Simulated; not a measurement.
# Thickness series of a ZrN/AlN/Mg junction, part 7 of 7

Wanted: T(E), the conductance and its decay constant for ZrN/AlN/Mg. The lower electrode is ZrN rock salt(111), the upper one Mg hcp(0001); the barrier is AlN wurtzite(0001) (whole bilayers). In the first transport cell, after relaxation, the nearest pair of electrode and barrier is N–Al at 2.61 Å, at a slant, at the lower face and Mg–N at 2.04 Å, along the normal, at the upper one. All share a net of side 3.191 Å, which strains the lower electrode by -1.9 %, the upper one by +0.0 % and the barrier by +1.9 %, against typed lattice constants near PBE's. The first steps treat the bulk electrodes alone.

PBE DFT, plane waves, PAW files (the session's first sound run).

So far. Step 11 (Decay with thickness): From the end points alone, β = ln(8.1e+12 / 1.22e+09) / 14.89 Å = 8.80 / 14.89 Å = 0.59 Å⁻¹. Step 12 (A check of the settings, 34 atoms): The transmission at the Fermi level, both spins, is 7.3e-4 against 7.3e-4 in the twin: no change within 1 %, at 3.1 times the CPU time.

### Step 13. The same cell, other settings, 30 atoms: basis.ecutrho_ratio = 6

This step: PBE DFT, plane waves, PAW files; ballistic transmission by layer matching between semi-infinite leads; changed: basis.ecutrho_ratio = 6.

System of this step: ZrN/AlN/Mg. The cell holds 30 atoms: 10 N, 7 Zr, 2 Al and 11 Mg. Cell: a = 3.191 Å, b = 3.191 Å, c = 65.349 Å, α = 90.0°, β = 90.0°, γ = 120.0°. Regions: left electrode, 15 atoms (8 N and 7 Zr); barrier, 4 atoms (2 N and 2 Al); right electrode, 11 atoms (11 Mg). Vacuum lies along c.

This run repeats an earlier one, its twin (the conductance run, 4 atomic planes between the electrodes), with one setting changed (basis.ecutrho_ratio; files written aside). It is meant to test whether the cutoff of the density is converged. Where the input is shown as a difference, that is against the step before, not the twin.

Contents of input.yaml:

```yaml
crystal:
  lattice:
    - [3.191, 0.0, 0.0]
    - [-1.5955, 2.7634870635, 0.0]
    - [0.0, 0.0, 65.3488505738]
  atoms:
    - { symbol: "N", position: [0.66666667, 0.33333333, 0.1071174158] }
    - { symbol: Zr, position: [0.0, 0.0, 0.1277160355] }
    - { symbol: "N", position: [0.33333333, 0.66666667, 0.1483146553] }
    - { symbol: Zr, position: [0.66666667, 0.33333333, 0.168913275] }
    - { symbol: "N", position: [0.0, 0.0, 0.1895118947] }
    - { symbol: Zr, position: [0.33333333, 0.66666667, 0.2101105145] }
    - { symbol: "N", position: [0.66666667, 0.33333333, 0.2307091342] }
    - { symbol: Zr, position: [0.0, 0.0, 0.2513077539] }
    - { symbol: "N", position: [0.33333333, 0.66666667, 0.2719063737] }
    - { symbol: Zr, position: [0.66666667, 0.33333333, 0.2925049934] }
    - { symbol: "N", position: [0.0, 0.0, 0.3131036131] }
    - { symbol: Zr, position: [0.33333333, 0.66666667, 0.3337022329] }
    - { symbol: "N", position: [0.66666667, 0.33333333, 0.3543008526] }
    - { symbol: Zr, position: [0.0, 0.0, 0.3748994723] }
    - { symbol: "N", position: [0.33333333, 0.66666667, 0.3925487105] }
    - { symbol: "N", position: [0.66666667, 0.33333333, 0.4297256759] }
    - { symbol: Al, position: [0.0, 0.0, 0.4207785915] }
    - { symbol: "N", position: [0.0, 0.0, 0.4677942547] }
    - { symbol: Al, position: [0.66666667, 0.33333333, 0.459115885] }
    - { symbol: Mg, position: [0.0, 0.0, 0.4990743851] }
    - { symbol: Mg, position: [0.66666667, 0.33333333, 0.5369439944] }
    - { symbol: Mg, position: [0.0, 0.0, 0.5764927266] }
    - { symbol: Mg, position: [0.66666667, 0.33333333, 0.6160414588] }
    - { symbol: Mg, position: [0.0, 0.0, 0.655590191] }
    - { symbol: Mg, position: [0.66666667, 0.33333333, 0.6951389232] }
    - { symbol: Mg, position: [0.0, 0.0, 0.7346876554] }
    - { symbol: Mg, position: [0.66666667, 0.33333333, 0.7742363876] }
    - { symbol: Mg, position: [0.0, 0.0, 0.8137851198] }
    - { symbol: Mg, position: [0.66666667, 0.33333333, 0.853333852] }
    - { symbol: Mg, position: [0.0, 0.0, 0.8928825842] }
kpoints:
  mp_grid: { grid: [12, 12, 1] }
scf:
  occupations: { method: fermi_dirac, width: 0.1 }
  max_iter: 150
hamiltonian:
  xc: pbe
output:
  transmission:
    kmesh: [30, 30]
    e_range: [-0.26, 0.27]
    de: 0.0375
    leads: [[6, 8], [24, 26]]
basis:
  ecutrho_ratio: 6
```

Run with:

```
$ dft run input.yaml --threads 4 --pin off --max-ram 12288MiB --backend cpu --events-out ev --progress --plain --runs-dir out
```

Numbers of over 12 decimals in the logs are rounded to 6 here.

What it wrote:

```text
[...]
Crystal: 30 atoms, lattice volume = 576.265 Å³
Basis set: ecut = 420 eV, 11415 PW (Γ)
Bands: 155, of which v1, the nominal top of the filled ones, is band 125 counted from 1 (124 counted from 0)
Symmetry: 6 space group operations
[...]
k-points: 19 of 144 (time reversal used)
[...]
SCF iter   1: F=—  HF=-55395.206713 eV  |F-HF|=—  |Δ(HF+E_count)|=         —  Δρ=2.49e-2  dr2=1.79e3  ethr=1.77e-3  ⟨swp⟩=10.9  Hψ=15345  notcnv=0  defer=13
[...]
SCF iter  12: F=-55389.970210 eV  HF=-55389.970210 eV  |F-HF|=1.82e-8  |Δ(HF+E_count)|=   9.20e-9  Δρ=1.06e-6  dr2=2.31e-8  ethr=4.00e-11  ⟨swp⟩=2.1  Hψ=5073  notcnv=0
SCF 1 converged in 12 iterations: F = -55389.970210 eV  dr2 = 2.31e-8
[...]
transmission: 452 of 4459 steps passed
transmission: 893 of 4459 steps passed
[...]
transmission: 4459 of 4459 steps passed
SCF converged after 12 iterations
Free energy (F): -55389.970210 eV
[...]
Internal energy: -55389.609370 eV  (E = F + TS)
E sigma→0 (E₀):  -55389.789790 eV
Entropy (-TS):   -0.360840 eV (-12.028 meV/atom)
Fermi energy:    7.166895 eV
[...]
--- Band table (eV; the first three rows and the last of 19) ---
  k-point 0: bands = [... 121 lower, 6.5457, 6.7943, 6.8422, 6.8422, 7.1595, 7.1595, 7.2737, 7.4440, ... 26 higher]
  k-point 1: bands = [... 121 lower, 6.5499, 6.6719, 6.8353, 6.8513, 7.1472, 7.2572, 7.2975, 7.5607, ... 26 higher]
  k-point 2: bands = [... 121 lower, 6.0765, 6.4512, 6.8334, 6.8729, 7.0270, 7.4446, 7.5136, 7.7446, ... 26 higher]
  k-point 18: bands = [... 121 lower, 7.0964, 7.1747, 7.1768, 7.2949, 7.5327, 7.5667, 7.6341, 7.9729, ... 26 higher]
--- Transmission ---
  basis      : 85 plane waves across, 49 finite elements along
  points     : 91, standing for a mesh of 30 x 30
[...]
filled         : 13.1 meV under the level at which it is neutral
    channels       : 1.286667e0 a spin
[...]
slowest decay  : 0.1623 /Å at (0.3333, 0.3000)
[...]
filled         : 43.2 meV under the level at which it is neutral
    channels       : 8.877778e-1 a spin
[...]
slowest decay  : 0.0141 /Å at (0.3000, 0.0000)
  junction   : crystal 0 to crystal 1, 16.26 to 42.25 Å
    transmission   : 9.295238e-3 a spin
[...]
resistance     : 1.2234e-1 Ω µm² beyond half of each lead's own
```

Run time: 3.4 min. Hardware: 4 threads of Arm Neoverse V1, shared host; peak memory 2.8 GiB; 12 min of CPU time.

This step gave:

- free energy: -55389.9702 eV
- Fermi energy: 7.167 eV
- transmission at the Fermi level (a spin, zone mean): 0.009295
- potential step in the upper lead: 16.5 meV
- junction conductance: 8.10e12 S/m²
- error estimates by source, in the log's order: 0.4, 0, 5.3, 22.4, 0.6 %
- resistance-area product beyond the leads: 0.1223 Ω um²

One spin. Transmission, zone mean against energy, zero at the Fermi level:

```
energy (eV)  transmission, zone mean
     -0.260                  0.00806
     -0.223                  0.00835
     -0.185                  0.00859
     -0.147                  0.00887
     -0.110                  0.00902
     -0.072                  0.00902
     -0.035                  0.00906
      0.003                  0.00930
      0.040                  0.00935
      0.077                  0.00923
      0.115                  0.00914
      0.152                  0.00918
      0.190                  0.00928
      0.228                  0.00897
      0.265                  0.00881
```

One spin. The open channels, zone mean by energy, zero at the Fermi level:

```
energy (eV)  lower lead  upper lead
     -0.260        1.15       0.828
     -0.223        1.19       0.854
     -0.185         1.2       0.874
     -0.147        1.23       0.881
     -0.110        1.23       0.841
     -0.072        1.25       0.868
     -0.035        1.28       0.828
      0.003        1.29       0.888
      0.040        1.33       0.888
      0.077        1.37       0.914
      0.115        1.35       0.894
      0.152        1.33       0.948
      0.190        1.43       0.974
      0.228        1.44       0.983
      0.265        1.49       0.983
```

Transmission over k1 and k2. At 0.0025 eV from the Fermi level.

Values, 12 rows by 16 columns, each cell a mean:
```
0.0163 0.0089 0.0025 0.0018 0.0017 0.0010 0.0022 0.0064 0.0149 0.0120 0.0036 0.0002 0.0014 0.0004 0.0014 0.0088
0.0018 0.0034 0.0076 0.0046 0.0009 0.0003 0.0015 0.0056 0.0065 0.0036 0.0014 0.0000 0.0000 0.0000 0.0000 0.0005
0.0020 0.0014 0.0030 0.0019 0.0109 0.0082 0.0048 0.0118 0.0056 0.0029 0.0011 0.0015 0.0021 0.0003 0.0001 0.0017
0.0013 0.0009 0.0003 0.0043 0.0179 0.0174 0.0186 0.0214 0.0196 0.0101 0.0008 0.0008 0.0014 0.0003 0.0002 0.0003
0.0041 0.0025 0.0019 0.0032 0.0076 0.0268 0.0454 0.0552 0.0433 0.0234 0.0077 0.0035 0.0017 0.0030 0.0036 0.0088
0.0189 0.0060 0.0065 0.0046 0.0174 0.0241 0.0500 0.0771 0.0789 0.0550 0.0253 0.0186 0.0058 0.0058 0.0045 0.0182
0.0162 0.0106 0.0045 0.0042 0.0084 0.0150 0.0276 0.0557 0.0730 0.0645 0.0416 0.0179 0.0137 0.0023 0.0058 0.0054
0.0024 0.0038 0.0010 0.0014 0.0007 0.0018 0.0071 0.0217 0.0343 0.0435 0.0308 0.0143 0.0075 0.0001 0.0013 0.0013
0.0018 0.0002 0.0000 0.0014 0.0023 0.0007 0.0010 0.0126 0.0182 0.0121 0.0097 0.0190 0.0145 0.0003 0.0009 0.0019
0.0011 0.0005 0.0000 0.0005 0.0011 0.0006 0.0029 0.0050 0.0048 0.0036 0.0021 0.0036 0.0021 0.0044 0.0045 0.0019
0.0047 0.0009 0.0000 0.0002 0.0001 0.0005 0.0039 0.0062 0.0064 0.0041 0.0012 0.0007 0.0018 0.0055 0.0049 0.0045
0.0188 0.0087 0.0006 0.0014 0.0018 0.0005 0.0068 0.0179 0.0183 0.0069 0.0013 0.0016 0.0020 0.0013 0.0038 0.0184
```
Columns: k1 (b1) from -0.5 to 0.467; rows upwards: k2 (b2) from -0.5 to 0.467.

The conductance is 8.1e12 S/m² against 8.1e12 S/m² in the twin: no change within 1 %.

### Step 14. Outcome

```json
{
 "1/G at 6.96 Å gap": "0.123 Ω um²",
 "1/G at 21.9 Å gap": "823 Ω um²",
 "decay constant β": "0.59 Å⁻¹"
}
```

What this shows: A fit of ln G against d gives β = 0.59 Å⁻¹, and step by step the slopes are 0.65, 0.59 and 0.53 Å⁻¹. They differ by more than a fifth, so the fit is an average; how much of this is a real bend and how much error of the runs wasn't traced. At the Fermi level the layers of the barrier in the wide-window run (8 planes) hold from 0.0012 to 0.073 states an eV and atom. The program's largest error estimate on these conductances is 22 %, from the leads' potential steps, in the run that gave 8.1e12 S/m². In 4 of these 4 runs a lead's potential steps by more than 25 meV, which the program flags as too much. No spin-orbit coupling, phonons, disorder or image charges enter; the interfaces are ordered, one cell wide and lattice-matched by strain. Semilocal gaps are too small, which can bring a band edge of the barrier nearer to the Fermi level than it is.

[Logs are printed without paths, hosts, clocks, repeated set-up lines and the standing remarks that a program may print on its own settings, such as how far it seeks lower states.]

[Hosts, paths, dates, database ids (printed as entryN), source tags and the programs' standing remarks are cut or masked in the printed files.]
